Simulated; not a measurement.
Records of electronic-structure calculations.

```json
{"subject": "SrB4 (built on the sites of a database entry of SrIn4): from the cell to its phonons", "lattice_ang": [[-1.5728, 1.5728, 5.2611], [1.5728, -1.5728, 5.2611], [1.5728, 1.5728, -5.2611]], "atoms": [["Sr", 1.0, 1.0, 0.0], ["B", 0.25, 0.75, 0.5], ["B", 0.75, 0.25, 0.5], ["B", 0.334, 0.334, 0.0], ["B", 0.666, 0.666, 1.0]], "method": "DFT PBEsol, scalar-relativistic, plane waves, PAW", "program": "unnamed code", "settings_of_one_run": "cutoff 420 eV, 16×16×16 k-mesh, 2×2×2 q-mesh, Methfessel-Paxton occupations, smearing width 0.2 eV", "cost": "5 runs, 8.1 min in all on 8 threads of Arm Neoverse V1, shared host (the runs of this entry)", "notes": "The structure was built from a prototype and need not be the compound’s stable phase. The program’s warnings: eigensolver not converged, phonon interpolation lacks quadrupole term and vibrations at or below zero. With no gap, or one that is small against the smearing, the frequencies hang on the k mesh and the smearing, most of all near Kohn anomalies. A phonon run warned that its eigensolver left some bands unconverged in a pass. The starting cell was built on a prototype and not taken from a measurement, so the phase need not exist. The q mesh stands for a supercell only 6.3 Å across, so branches between the solved wavevectors are rough. These are harmonic frequencies at zero temperature: anharmonic shifts, linewidths and thermal expansion are left out.", "results": {"space_group_after_relaxation_within_0p01_a": "I4/mmm", "volume_per_atom": "10.4 Å³", "electronic_character": "no gap on this mesh", "highest_optical_mode_at_the_zone_centre_no_lo_to_term": "748 cm⁻¹", "lowest_optical_zone_centre_mode": "-450 cm⁻¹", "lowest_mode_on_the_q_mesh_acoustic_modes_at_gamma_apart": "-460 cm⁻¹", "highest_frequency_on_the_path_or_at_a_solved_wavevector": "752 cm⁻¹", "imaginary_modes_on_the_2x2x2_q_mesh": "yes"}}
```

[Logs are printed without paths, hosts, clocks, repeated set-up lines and the standing remarks that a program may print on its own settings, such as how far it seeks lower states.]

[Hosts, paths, dates, database ids (printed as entryN), source tags and the programs' standing remarks are cut or masked in the printed files.]
